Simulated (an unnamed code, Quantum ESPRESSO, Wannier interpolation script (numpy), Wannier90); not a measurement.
# 2H CoCl2 monolayer: intrinsic Hall effects, part 3 of 3

Wanted: a Wannier model of 2H CoCl2 monolayer with spin–orbit coupling, checked against the run, and its Hall response.

Quantum ESPRESSO and Wannier90; PBE, plane waves, spinors with spin–orbit coupling; Wannier interpolation.

So far. Step 4 (The state with spin–orbit coupling): The run ends ferromagnetic, in the typed pattern.

## (11) Sums over the zone

Level of this step: Wannier interpolation of PBE plane-wave DFT on spinors with spin-orbit coupling, PseudoDojo norm-conserving fully relativistic potentials; rigid bands, intrinsic parts; majority spin along the axis (Wannier interpolation script (numpy)).

The Berry curvature peaks sharply where spin–orbit coupling splits states near the Fermi energy, so the sum is repeated on finer meshes, and a temperature smooths the occupation step.

A script takes Wannier90's subspace and gauge as they are, with no iterations of its own, and reads the exact spin matrices. Pairs of states closer than 0.02 eV are damped in the spin and orbital sums (the key broadening serves the optics alone). Meshes are rounded to multiples of the Wannier mesh, and the results are averaged over the point group, which imposes its zeros and equalities. The cell holds 15.9 Å along the normal, vacuum included. Logs give S/cm of that cell; tables and results give the sheet's conductance, and components with a current or field along the normal have no meaning. The axis is that of the majority spin, which the programs print as a positive magnetization.

Input file berry.in:

```
seed = w
model = wannier90
reduce_mesh = true
fermi_energy = -1.18030
temperature = 300
threads = 4
electrons = 23
moments = 0.000 -0.000 2.447  -0.000 0.000 0.217  0.000 -0.000 0.217
meshes = 55 55 1  120 120 1  180 180 1
outer_window = -17.82 20.1
frozen_window = -17.82 1.82
broadening = 0.2
plane = -0.5 -0.5 -0.0  1 0 0  0 1 0
plane_points = 61
node_window = 0.2
node_mesh = 14
```

On the command line:

```bash
$ python berry.py berry.in
```

What it wrote:

```text
Wannier interpolation of Berry-phase quantities

 bands 94, functions 28, k-points 25 (5 5 1), neighbours 8
 states in the outer window: 76 to 93; frozen: 26 to 26
 subspace: Omega_I = 20.5819 A^2 [...]; least singular value of the projections 4.61e-01; [...]; share on the trial orbitals 0.9839
 total spread 27.9760 A^2
   n      centre (A)                     spread (A^2)
   1    0.0000    0.0000    7.9750     1.8204
   2    0.0000    0.0000    7.9750     1.9365
   3    0.0000    0.0000    7.9750     0.5271
   4    0.0000    0.0000    7.9750     0.5965
   5    0.0000   -0.0029    7.9750     0.4810
   6    0.0000   -0.0029    7.9750     0.5711
[...]
sums are averaged over 12 operations of the point group (6 with time reversal)
 Fermi level of the model for 23 electrons at 300 K: -1.1749 eV (+5 meV from the typed one)
 model ready after 1 s

 anomalous Hall conductivity at the Fermi level (S/cm)
   mesh            T = 0: yz          zx          xy    |  T: yz          zx          xy       seconds   points summed
   55   55    1          0.0         0.0       128.0  |         0.0         0.0       118.9       1.1      3025
  120  120    1          0.0         0.0       127.7  |         0.0         0.0       118.2       1.0      2725
  180  180    1          0.0         0.0       132.5  |         0.0         0.0       119.1       2.2      5875
 mesh 55 55 1: spin Hall z:xy x:yz y:zx      47.7      -1.5      -3.7; orbital       1.0     -59.0      20.5; Nernst   0.000   0.000   0.681
 mesh 120 120 1: spin Hall z:xy x:yz y:zx      47.4      -1.5      -3.7; orbital       0.5     -59.0      21.2; Nernst   0.000   0.000   0.694
 mesh 180 180 1: spin Hall z:xy x:yz y:zx      47.8      -1.5      -3.7; orbital       0.9     -59.0      20.5; Nernst   0.000   0.000   0.682
 largest part removed by the averaging on the shifted mesh 55 55 1 (noise of model and mesh): ahc 0, shc 0, ohc 1

 at the Fermi level, T = 300 K: states below 23.000, density of states 4.243 /eV a cell
 anomalous Nernst conductivity yz zx xy (A/(m K)):     0.000     0.000     0.682
 plasma energies xx yy zz (eV):    0.904    0.904    0.000
 spin moment of the model (muB):    0.000    0.000    2.997
 orbital moment about the atoms (muB):   0.0000   0.0000   0.3540
 spin Hall conductivity ((hbar/e) S/cm); rows current, columns field
   x         0.0        0.0        0.0
             0.0        0.0       -1.5
             0.0        3.7        0.0
   y         0.0        0.0        1.5
             0.0        0.0        0.0
            -3.7        0.0        0.0
   z         0.0       47.8        0.0
           -47.8        0.0        0.0
             0.0        0.0        0.0
 orbital (atom-centred) Hall conductivity ((hbar/e) S/cm); rows current, columns field
   x         0.0        0.0        0.0
             0.0        0.0      -59.0
             0.0      -20.5        0.0
   y         0.0        0.0       59.0
             0.0        0.0        0.0
            20.5        0.0        0.0
   z         0.0        0.9        0.0
            -0.9        0.0        0.0
             0.0        0.0        0.0
[...]
curvature map on 61 x 61 points: largest |Omega| x y z (A^2)        0.0        0.0       53.4

 touching points of neighbouring bands within 0.2 eV: 0 found (0 s; the search isn't exhaustive)
    k (fractional)              lower band  E-EF (eV)  Chern number

 done after 7 s
```

Run time: 7.7 s. Hardware: 4 threads of Arm Neoverse V2, shared host; peak memory 0.19 GiB; 21 s of CPU time.

The model follows the run's bands within 1.5 eV of the Fermi energy to 3.3 meV r.m.s. and 16 meV at worst, inside the 50 and 400 meV that were set as limits.

On the meshes from coarse to fine the Hall conductance at 300 K reads 0.489, 0.487 and 0.491 e²/h. The last step changes it by under 1 %, so at the Fermi energy the sum has settled for this model.

On the meshes from coarse to fine the spin Hall component z:xy at 300 K reads 0.196, 0.195 and 0.197 (hbar/e) e²/h. The last step changes it by under 1 %, so at the Fermi energy the sum has settled for this model.

T = 300 K, mesh [180, 180, 1]. The anomalous Hall conductivity, xy by shift of the Fermi energy, zero at the neutral filling:

```csv
shift of the Fermi energy (eV),"anomalous Hall conductivity, xy (e²/h)"
-1.50,-0.835
-1.40,-1.24
-1.35,-1.25
-1.25,-0.434
-1.20,-0.196
-1.10,-0.031
-1.00,-0.114
-0.95,-0.153
-0.85,-0.235
-0.75,-0.492
-0.70,-0.642
-0.60,-0.6
-0.55,-0.361
-0.45,-0.146
-0.35,-0.061
-0.30,-0.024
-0.20,0.146
-0.10,0.693
-0.05,0.671
0.00,0.49
0.05,0.286
0.10,0.151
0.20,0.008
0.30,-0.014
0.35,-0.002
0.45,0.008
0.55,0.296
0.60,0.665
0.70,0.473
0.75,0.321
0.85,0.242
0.95,0.277
1.00,0.205
1.10,-0.254
1.20,0.019
1.25,0.006
1.35,0
1.40,0
1.50,0
```

Bands and moments of 0 K. Table of anomalous Nernst conductivity, xy by T:

```csv
T (K),"anomalous Nernst conductivity, xy (nA/K)"
50,0.324
100,0.502
150,0.687
200,0.86
300,1.09
400,1.14
500,1.09
```

T = 300 K, mesh [180, 180, 1]. Spin Hall conductivity, z:xy against shift of the Fermi energy, zero at the neutral filling:

```csv
shift of the Fermi energy (eV),"spin Hall conductivity, z:xy ((hbar/e) e²/h)"
-1.50,0.41
-1.40,0.61
-1.30,0.464
-1.20,0.151
-1.10,0.014
-1.00,-0.048
-0.90,-0.089
-0.80,-0.163
-0.65,-0.351
-0.55,-0.176
-0.45,-0.072
-0.35,-0.031
-0.25,0.011
-0.15,0.191
-0.05,0.289
0.00,0.197
0.05,0.105
0.15,0.012
0.25,-0.024
0.35,-0.005
0.45,0.002
0.55,0.138
0.65,0.329
0.80,0.124
0.90,0.124
1.00,0.091
1.10,-0.131
1.20,0.005
1.30,-0.002
1.40,-0.002
1.50,-0.002
```

Sign(Ω) log10(1 + |Ω|/Å²), Ω along z of the filled states over k along [1.0, 0.0, 0.0] and k along [0.0, 1.0, 0.0].

Values, 12 rows by 16 columns, each cell a mean:
```
-0.04 -0.07 -0.09 -0.09 -0.08 -0.09 -0.13 -0.05 -0.06 -0.24 -0.12 -0.01  0.02 -0.07 -0.19 -0.16
-0.20 -0.12 -0.06 -0.12 -0.25 -0.26 -0.11 -0.05 -0.12 -0.22 -0.12  0.01  0.09  0.08 -0.02 -0.15
-0.07 -0.12 -0.13 -0.08 -0.60 -0.85 -0.58 -0.15 -0.09 -0.12 -0.09 -0.01  0.07  0.10  0.07 -0.01
-0.04 -0.03 -0.01  0.00  0.02  0.03  0.05  0.03  0.02 -0.04 -0.02 -0.03 -0.02 -0.01 -0.01 -0.03
-0.17 -0.10 -0.03 -0.09 -0.10 -0.10 -0.05 -0.06 -0.10 -0.12 -0.08 -0.02 -0.10 -0.16 -0.19 -0.18
-0.11 -0.14 -0.12  0.04 -0.04 -0.11 -0.13 -0.13 -0.14 -0.13 -0.08  0.03 -0.05 -0.19 -0.12 -0.11
-0.06 -0.06 -0.07 -0.12 -0.21  0.01 -0.03 -0.11 -0.14 -0.09 -0.01  0.04 -0.25 -0.13 -0.06 -0.06
-0.02 -0.01 -0.07 -0.16 -0.48 -0.61  0.05 -0.02 -0.12 -0.12 -0.02  0.05 -0.62 -0.45 -0.18 -0.10
 0.01  0.01  0.00 -0.04 -0.21 -0.47 -0.58 -0.04 -0.04 -0.11 -0.08  0.04 -0.58 -0.44 -0.29 -0.05
-0.01 -0.07 -0.10 -0.07 -0.02 -0.12 -0.13 -0.11  0.01 -0.05 -0.07  0.02 -0.05 -0.12 -0.16 -0.05
 0.00  0.01 -0.07 -0.09 -0.01  0.05 -0.11 -0.05 -0.14 -0.11 -0.03 -0.02 -0.11 -0.15 -0.06 -0.10
-0.08 -0.02  0.02 -0.03 -0.01  0.05 -0.10 -0.05 -0.07 -0.21 -0.10 -0.03 -0.07 -0.18 -0.15 -0.03
```
Columns: k along [1.0, 0.0, 0.0] from -0.5 to 0.5; rows upwards: k along [0.0, 1.0, 0.0] from -0.5 to 0.5.

## (12) Size in conductance quanta

The log gives 119.1 S/cm for a cell 15.95 Å high. A sheet's conductance is that value times the height: 119.1 S/cm × 15.95×10⁻⁸ cm = 1.900×10⁻⁵ S. One quantum is e²/h = 3.874×10⁻⁵ S, so the sheet carries 0.491 e²/h, whatever the vacuum.

## (13) Results

| Item | Value |
| --- | --- |
| state | ferromagnetic |
| anomalous Hall conductivity at 300 K, σ_xy | 0.491 e²/h |
| anomalous Nernst conductivity at 300 K, α_xy | 1.09 nA/K |
| spin Hall conductivity z:xy (spin:current,field) at 300 K | 0.197 (hbar/e) e²/h |
| Wannier functions | 28, miss along the path 3.3 meV r.m.s. near the Fermi energy |

At 300 K the intrinsic Hall conductivity of the sheet is 0.491 e²/h. The spin Hall conductivity z:xy is 0.197 (hbar/e) e²/h. Within ±1.0 eV this spin Hall component is largest in size, about -0.35, with the Fermi energy shifted by -0.65 eV, and it changes sign in that range; away from zero shift the mesh wasn't checked. A shift of the Fermi energy by ±0.1 eV moves the largest component between 0.151 and 0.693 e²/h, so doping, disorder or another functional can change it much. The curvature on the map reaches about 53 Å². In the results only the spin Hall component with the spin along the moments is given; where spin–orbit splittings are small, it also hangs on the damping of close pairs (0.02 eV here). Only the intrinsic part is computed; wherever there are carriers, scattering adds side-jump and skew parts of either sign. The typed magnetic state was kept; it was not shown to be the lowest, and a real sample may order otherwise. Without a Hubbard U, semilocal functionals describe the d shells of such compounds poorly.

[Logs and program files are shortened in this print: banners, set-up blocks, solver, clock and traceback lines can be left out without a mark of their own.]

[Logs are printed without paths, hosts, clocks, repeated set-up lines and the standing remarks that a program may print on its own settings, such as how far it seeks lower states.]

[Hosts, paths, dates, database ids (printed as entryN), source tags and the programs' standing remarks are cut or masked in the printed files.]

[Where a cell is said to come from a database of computed structures, the database is the Materials Project.]

[Lattice constants of own cells that a recipe calls measured were typed without a cited source.]

[This study's Quantum ESPRESSO runs used version 7.5.]
